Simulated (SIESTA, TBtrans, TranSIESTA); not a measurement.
# Green-function transport: 7 atomic layers of GaAs(001), As-terminated, between Pd(100) leads (relaxed at zero bias, lead layers held), part 2 of 4

A study of how the conductance of 7 atomic layers of GaAs(001), As-terminated, between Pd(100) leads (relaxed at zero bias, lead layers held) changes with the level of theory. The current runs along the third cell vector; the first and last atoms are layers of the leads.

SIESTA 5.4.2, TranSIESTA 5.4.2 and TBtrans 5.4.2; PBE, numerical atomic orbitals (DZP), PseudoDojo norm-conserving files converted to PSML; other levels are named step by step (the session's first sound run).

So far. Step 2 (Relaxing the channel): The path lists 7 of the run's 8 geometries; the energy of the last one is missing from the table. From the first geometry to the last the energy changes by -0.431 eV. Step 3 (Bulk run of the lead): SIESTA lists orbital radii in bohr. The longest on the lead's atoms, 7.50 bohr, is 3.97 Å, so two such orbitals overlap up to 7.94 Å; the nearest atoms of layers two apart are 10.05 Å apart.

In doubt: a PseudoDojo file used here is known to give poor structures and forces, which bears on pressures, cells, forces and phonons.

## (4) Self-consistent junction, 0 V

This step: PBE, numerical atomic orbitals (DZP), PseudoDojo norm-conserving files converted to PSML; open system by non-equilibrium Green functions (TranSIESTA 5.4.2).

System of this step: 7 atomic layers of GaAs(001), As-terminated, between Pd(100) leads as built, then relaxed. The cell holds 33 atoms: 26 Pd, 4 As and 3 Ga. Its edges and angles: a = 3.940 Å, b = 3.940 Å, c = 36.080 Å, α = 90.0°, β = 90.0°, γ = 90.0°. Regions: left electrode layer, 8 atoms (8 Pd); scattering region, 17 atoms (10 Pd, 4 As and 3 Ga); right electrode layer, 8 atoms (8 Pd). The structure's axis is c.

The scattering region is made self-consistent with the leads attached; the density comes from a contour in the complex plane, and the charge is free to flow in or out.

DEV.fdf

```
SystemLabel DEV
NumberOfAtoms 33
NumberOfSpecies 3
%block ChemicalSpeciesLabel
  1 46 Pd
  2 33 As
  3 31 Ga
%endblock ChemicalSpeciesLabel
LatticeConstant 1.0 Ang
%block LatticeVectors
  3.940000 0.000000 0.000000
  0.000000 3.940000 0.000000
  0.000000 0.000000 36.080043
%endblock LatticeVectors
AtomicCoordinatesFormat Ang
%block AtomicCoordinatesAndAtomicSpecies
  0.000000 0.000000 0.985000 1
  1.970000 1.970000 0.985000 1
  1.970000 0.000000 2.955000 1
  0.000000 1.970000 2.955000 1
  0.000000 0.000000 4.925000 1
  1.970000 1.970000 4.925000 1
  1.970000 0.000000 6.895000 1
  0.000000 1.970000 6.895000 1
  0.000000 0.000000 8.889706 1
  1.970000 1.970000 8.846423 1
  1.970000 -0.000000 10.797865 1
  0.000000 1.970000 10.929949 1
  -0.000000 0.000000 12.471127 2
  1.970000 -0.000000 14.085402 3
  1.970000 1.970000 15.569842 2
  0.000000 1.970000 17.054448 3
  0.000000 0.000000 18.539561 2
  1.970000 0.000000 20.023806 3
  1.970000 1.970000 21.640262 2
  1.970000 0.000000 23.311842 1
  0.000000 1.970000 23.181937 1
  0.000000 -0.000000 25.263829 1
  1.970000 1.970000 25.219051 1
  1.970000 -0.000000 27.208010 1
  -0.000000 1.970000 27.222781 1
  0.000000 0.000000 29.185043 1
  1.970000 1.970000 29.185043 1
  1.970000 0.000000 31.155043 1
  0.000000 1.970000 31.155043 1
  0.000000 0.000000 33.125043 1
  1.970000 1.970000 33.125043 1
  1.970000 0.000000 35.095043 1
  0.000000 1.970000 35.095043 1
%endblock AtomicCoordinatesAndAtomicSpecies
XC.Functional GGA
XC.Authors PBE
PAO.BasisSize DZP
PAO.EnergyShift 0.01 Ry
PAO.SplitNorm 0.15
Mesh.Cutoff 300 Ry
ElectronicTemperature 300 K
Spin non-polarized
MaxSCFIterations 200
SCF.MustConverge true
SCF.DM.Tolerance 0.002
SCF.H.Tolerance 0.03 eV
TS.SCF.DM.Tolerance 0.0001
TS.SCF.H.Tolerance 2.205e-04 Ry
SCF.Mixer.Method Pulay
SCF.Mixer.Weight 0.05
SCF.Mixer.History 10
WriteMullikenPop 1
%block kgrid.MonkhorstPack
  8 0 0 0.0
  0 8 0 0.0
  0 0 2 0.0
%endblock kgrid.MonkhorstPack
%block TS.Elecs
  Left
  Right
%endblock TS.Elecs
%block TS.Elec.Left
  HS ELEC.TSHS
  DM-init bulk
  chemical-potential Left
  semi-inf-direction -A3
  electrode-position 1
  bulk true
  Eta 0.0001 eV
  Out-of-core true
  tbt.Out-of-core false
%endblock TS.Elec.Left
%block TS.Elec.Right
  HS ELEC.TSHS
  DM-init bulk
  chemical-potential Right
  semi-inf-direction +A3
  electrode-position end -1
  bulk true
  Eta 0.0001 eV
  Out-of-core true
  tbt.Out-of-core false
%endblock TS.Elec.Right
%block TS.ChemPots
  Left
  Right
%endblock TS.ChemPots
%block TS.ChemPot.Left
  mu V/2
  contour.eq
    begin
      C-Left
      T-Left
    end
%endblock TS.ChemPot.Left
%block TS.Contour.C-Left
  part circle
  from -110.0 eV + V/2 to -10 kT + V/2
  points 40
  method g-legendre
%endblock TS.Contour.C-Left
%block TS.Contour.T-Left
  part tail
  from prev to inf
  points 10
  method g-fermi
%endblock TS.Contour.T-Left
%block TS.ChemPot.Right
  mu -V/2
  contour.eq
    begin
      C-Right
      T-Right
    end
%endblock TS.ChemPot.Right
%block TS.Contour.C-Right
  part circle
  from -110.0 eV - V/2 to -10 kT - V/2
  points 40
  method g-legendre
%endblock TS.Contour.C-Right
%block TS.Contour.T-Right
  part tail
  from prev to inf
  points 10
  method g-fermi
%endblock TS.Contour.T-Right
TS.Elecs.Neglect.Principal true
TS.Contours.Eq.Pole 2.5 eV
%block TS.Contours.nEq
  neq
%endblock TS.Contours.nEq
%block TS.Contour.nEq.neq
  part line
  from -|V|/2 - 5 kT to |V|/2 + 5 kT
  delta 0.02 eV
  method mid-rule
%endblock TS.Contour.nEq.neq
Diag.ParallelOverK true
SaveElectrostaticPotential true
DM.UseSaveDM true
SolutionMethod transiesta
TS.Voltage 0 eV
TS.SCF.dQ.Converge false
TS.Contours.nEq.Eta 0.005 eV
```

Launch:

```bash
$ OMP_NUM_THREADS=1 mpirun -n 4 siesta DEV.fdf > dzp.scf0.out
```

The program printed:

```text
[set-up: chosen lines alone; mixer, timer, moment and ruler lines and repeats of a warning are left out throughout]
                           *  WELCOME TO SIESTA  *
reinit: Reading from file DEV.fdf
reinit: System Label: DEV
Semicore shell(s) with  8 electrons included in the valence for Pd
Semicore shell(s) with 10 electrons included in the valence for As
Semicore shell(s) with 10 electrons included in the valence for Ga
# WARNING: This information might be incomplete!
siesta: System type = bulk
initatomlists: Number of atoms, orbitals, and projectors:     33   620   594
redata: Spin configuration                          = none
redata: Mesh Cutoff                                 =   300.0000 Ry
redata: Max. number of SCF Iter                     =      200
Total number of electrons:   567.000000
siesta: k-grid: Number of k-points = 77
Electrode: Left has very few k-points in the semi-infinite direction, at least 20 is recommended.
ts: Voltage                                         =    0.0000 Volts
ts: Electronic temperature                          =  300.000000 K
ts: Solution method                                 =    BTD
ts:           >> Electrodes <<
ts: >> Left
ts:   Semi-infinite direction for electrode         = negative wrt. E3
ts:   Chemical shift                                =    0.000000 eV
ts:   Electronic temperature                        =  300.000000 K
ts:   Bulk H, S in electrode region                 =    T
ts: >> Right
ts:   Semi-infinite direction for electrode         = positive wrt. E3
ts:   Chemical shift                                =    0.000000 eV
ts:   Electronic temperature                        =  300.000000 K
ts:   Bulk H, S in electrode region                 =    T
ts:            >> Residual contour <<
ts:    Number of poles                              =   16
ts:          >> Equilibrium contour <<
 Left principal cell is perfect!
 Right principal cell is perfect!
Attempting to read DM, EDM from TSDE file... Failed...
Attempting to read DM from file... Failed...
transiesta: Initialization run using siesta
InitMesh: MESH = 48 x 48 x 384 = 884736
InitMesh: Mesh cutoff (required, used) =   300.000   313.062 Ry
[...]
iscf     Eharris(eV)        E_KS(eV)     FreeEng(eV)     dDmax    Ef(eV) dHmax(eV)
   scf:    1  -113022.669576  -113452.061966  -113452.184742  1.036098 -4.767631157.420085
   scf:    2   -68554.379012   -99469.428582   -99469.516742  1.935111 -6.334859**********
   scf:    3  -112580.820273  -113448.003108  -113448.111328  1.865517 -4.465634 89.666355
   scf:    4  -113589.740749  -113591.379641  -113591.499533  0.146935 -4.918553 57.387111
   scf:    5  -113405.982486  -113539.459068  -113539.582491  0.070557 -4.973587 79.253078
   scf:    6  -113615.089980  -113609.933759  -113610.054327  0.057062 -5.040624 13.614700
   scf:    7  -113609.198141  -113609.979473  -113610.101318  0.017962 -5.088376 20.617813
   scf:    8  -113591.503338  -113603.685807  -113603.813316  0.069094 -5.320506 35.078732
   scf:    9  -113609.664403  -113607.081405  -113607.208794  0.013305 -5.345228 28.749323
   scf:   10  -113597.155059  -113610.960373  -113611.087431  0.066824 -5.674522 20.149237
   scf:   11  -113614.906591  -113613.667730  -113613.795882  0.010846 -5.656891  7.363692
   scf:   12  -113613.997003  -113614.031436  -113614.160134  0.012959 -5.676698  1.042020
   scf:   13  -113614.040392  -113614.045186  -113614.174007  0.009663 -5.693558  1.651959
   scf:   14  -113614.012412  -113614.050512  -113614.179299  0.004652 -5.695369  1.380093
   scf:   15  -113614.048951  -113614.065717  -113614.195216  0.009390 -5.699905  0.981248
   scf:   16  -113614.066220  -113614.073445  -113614.203199  0.006395 -5.694187  0.701699
   scf:   17  -113614.082163  -113614.078819  -113614.209344  0.008323 -5.689437  0.348001
   scf:   18  -113614.079748  -113614.079937  -113614.210956  0.004379 -5.691423  0.070004
   scf:   19  -113614.079952  -113614.080062  -113614.211214  0.001481 -5.687614  0.069143
   scf:   20  -113614.079993  -113614.080083  -113614.211288  0.000338 -5.688610  0.088798
   scf:   21  -113614.080074  -113614.080109  -113614.211338  0.000368 -5.688805  0.036316
   scf:   22  -113614.080049  -113614.080106  -113614.211359  0.000249 -5.688202  0.067571
   scf:   23  -113614.080054  -113614.080100  -113614.211413  0.000500 -5.689604  0.044891
   scf:   24  -113614.080050  -113614.080079  -113614.211447  0.000474 -5.690252  0.014356
SCF Convergence by DM+H criterion
max |DM_out - DM_in|         :     0.0004735388
max |H_out - H_in|      (eV) :     0.0143557568
SCF cycle converged after 24 iterations
[...]
*  WELCOME TO TRANSIESTA  *
[...]
transiesta: Initializing bulk DM in electrodes.
[...]
transiesta: Charge distribution, target =    567.00000
Total charge                  [Q]  :    566.99022
Device                        [D]  :    277.83932
Left                          [E1] :   142.80365
Left                 / device [C1] :     1.15308
Right                         [E2] :   142.80365
Right                / device [C2] :     1.19418
Other                         [O]  :      1.19635
Excess charge                [dQ]  : -9.78090E-03
[... further lines left out ...]
ts-q:     0.044   142.804    -0.067   142.804    -0.052 -0.280E+03
ts-scf:   13    89407.265211    89409.881660    89409.881660  0.052297 -5.690252323.301221
ts-q:     0.042   142.804    -0.065   142.804    -0.051 -0.280E+03
ts-scf:   14    89408.696600    89412.429791    89412.429791  0.068357 -5.690252  0.062810
ts-q:     0.042   142.804    -0.065   142.804    -0.051 -0.280E+03
ts-scf:   15    89412.429873    89412.430055    89412.430055  0.000012 -5.690252  0.043715
ts-q:     0.042   142.804    -0.065   142.804    -0.051 -0.280E+03
ts-scf:   16    89412.430157    89412.430074    89412.430074  0.000005 -5.690252  0.041601
ts-q:     0.042   142.804    -0.065   142.804    -0.051 -0.280E+03
ts-scf:   17    89412.430174    89412.430092    89412.430092  0.000005 -5.690252  0.039517
ts-q:     0.042   142.804    -0.065   142.804    -0.051 -0.280E+03
ts-scf:   18    89412.430186    89412.430108    89412.430108  0.000005 -5.690252  0.037539
ts-q:     0.042   142.804    -0.065   142.804    -0.051 -0.280E+03
ts-scf:   19    89412.430228    89412.430118    89412.430118  0.000006 -5.690252  0.034873
ts-q:     0.042   142.804    -0.065   142.804    -0.051 -0.280E+03
ts-scf:   20    89412.430202    89412.430133    89412.430133  0.000004 -5.690252  0.033109
ts-q:     0.042   142.804    -0.065   142.804    -0.051 -0.280E+03
ts-scf:   21    89412.430213    89412.430147    89412.430147  0.000004 -5.690252  0.031450
ts-q:     0.042   142.804    -0.065   142.804    -0.051 -0.280E+03
ts-scf:   22    89412.430223    89412.430161    89412.430161  0.000004 -5.690252  0.029874
ts-q:     0.042   142.804    -0.065   142.804    -0.051 -0.280E+03
ts-scf:   23    89412.430235    89412.430176    89412.430176  0.000004 -5.690252  0.028187
ts-q:     0.042   142.804    -0.065   142.804    -0.051 -0.280E+03
ts-scf:   24    89412.431542    89412.430425    89412.430425  0.000068 -5.690252  0.000011
SCF Convergence by DM+H criterion
max |DM_out - DM_in|         :     0.0000678729
max |H_out - H_in|      (eV) :     0.0000112595
     Q(TS) - Q(dev)          :  -280.2697322603
SCF cycle converged after 24 iterations
[...]
siesta: E_KS(eV) =           109698.9315
[...]
transiesta: Charge distribution, target =    567.00000
Total charge                  [Q]  :    286.73027
Device                        [D]  :      0.04199
Left                          [E1] :   142.80365
Left                 / device [C1] :    -0.06455
Right                         [E2] :   142.80365
Right                / device [C2] :    -0.05082
Other                         [O]  :      1.19635
Excess charge                [dQ]  : -2.80270E+02
[...]
siesta: Final energy (eV):
siesta:  Band Struct. = -274589.043752
siesta:       Kinetic =   19740.646428
siesta:       Hartree =-1214447.011178
siesta:         Edftu =       0.000000
siesta:       Eso     =       0.000000
siesta:    Ext. field =       0.000000
siesta:         Exch. =  -12319.639630
siesta:         Corr. =    -663.150866
siesta:     Bulk bias =       0.000000
siesta:   Exch.-corr. =  -12982.790496
siesta:  Ion-electron = 1308048.333886
siesta:       Ion-ion =    9339.752810
siesta:       Ekinion =       0.000000
siesta: D3 dispersion =       0.000000
siesta:         Total =  109698.931450
ts:         E-dN  =       0.000000
ts:     Band Stru =     149.284650
ts:       Kinetic =       0.994289
ts:      Ion-elec = 1307501.485000
ts:         Total =   89412.430425
siesta:         Fermi =      -5.690252
[...]
WARNING: BASIS_ENTHALPY and BASIS_HARRIS_ENTHALPY files are deprecated. They will be removed in future releases.
[...]
Job completed
Job completed
```

Run time: 19 min. Hardware: 4 MPI ranks of Arm Neoverse V1, shared host; peak memory 1.6 GiB.

The run finished; it serves as a test, and its numbers are not taken as the result.

The cycle met its tolerances with 280 electrons missing, so this case is not a sound solution and its transmission is not used. The charge balance is the check that shows it.

## (5) Self-consistent junction, 0 V, case periodic cell

This step: PBE, numerical atomic orbitals (DZP), PseudoDojo norm-conserving files converted to PSML; periodic run of the junction (SIESTA 5.4.2).

Changed here: periodic cell. A periodic run needs no contour and no self-energies in its cycle; at zero bias it agrees with the open one where the leads screen well.

DEV.fdf: that of step 4 with these lines changed.

```diff
@@ -60,6 +60,4 @@
 SCF.MustConverge true
-SCF.DM.Tolerance 0.002
-SCF.H.Tolerance 0.03 eV
-TS.SCF.DM.Tolerance 0.0001
-TS.SCF.H.Tolerance 2.205e-04 Ry
+SCF.DM.Tolerance 0.0001
+SCF.H.Tolerance 0.001 eV
 SCF.Mixer.Method Pulay
@@ -157,5 +155,3 @@
 DM.UseSaveDM true
-SolutionMethod transiesta
-TS.Voltage 0 eV
-TS.SCF.dQ.Converge false
-TS.Contours.nEq.Eta 0.005 eV
+SolutionMethod diagon
+TS.HS.Save true
```

Launch:

```bash
$ OMP_NUM_THREADS=1 mpirun -n 4 siesta DEV.fdf > periodic.scf0.out
```

The program printed:

```text
[...]
initatomlists: Number of atoms, orbitals, and projectors:     33   620   594
siesta: k-grid: Number of k-points = 77
Attempting to read DM from file... Failed...
InitMesh: MESH = 48 x 48 x 384 = 884736
[...]
iscf     Eharris(eV)        E_KS(eV)     FreeEng(eV)     dDmax    Ef(eV) dHmax(eV)
[...]
scf:   32  -113614.079995  -113614.080003  -113614.211494  0.000040 -4.984875  0.002822
   scf:   33  -113614.080000  -113614.080002  -113614.211494  0.000020 -4.984874  0.001937
   scf:   34  -113614.079993  -113614.079997  -113614.211494  0.000022 -4.984864  0.002356
   scf:   35  -113614.079976  -113614.079987  -113614.211494  0.000052 -4.984853  0.000854
[...]
SCF Convergence by DM+H criterion
max |DM_out - DM_in|         :     0.0000516896
max |H_out - H_in|      (eV) :     0.0008542908
SCF cycle converged after 35 iterations
siesta:         Total = -113614.079987
siesta:         Fermi =      -4.984853
Job completed
```

Wall time 12 min (4 MPI ranks); peak memory 1.6 GiB.

Counted from each run's Fermi level, the end layer's on-site energies lie 0.0097 eV from those of the bulk electrode, a small step on average.

(Continued in part 3 of 4.)

[Logs are printed without paths, hosts, clocks, repeated set-up lines and the standing remarks that a program may print on its own settings, such as how far it seeks lower states.]

[Hosts, paths, dates, database ids (printed as entryN), source tags and the programs' standing remarks are cut or masked in the printed files.]

[The hand estimate by Mott's formula is printed only where it lies within 25 % of the full integral.]
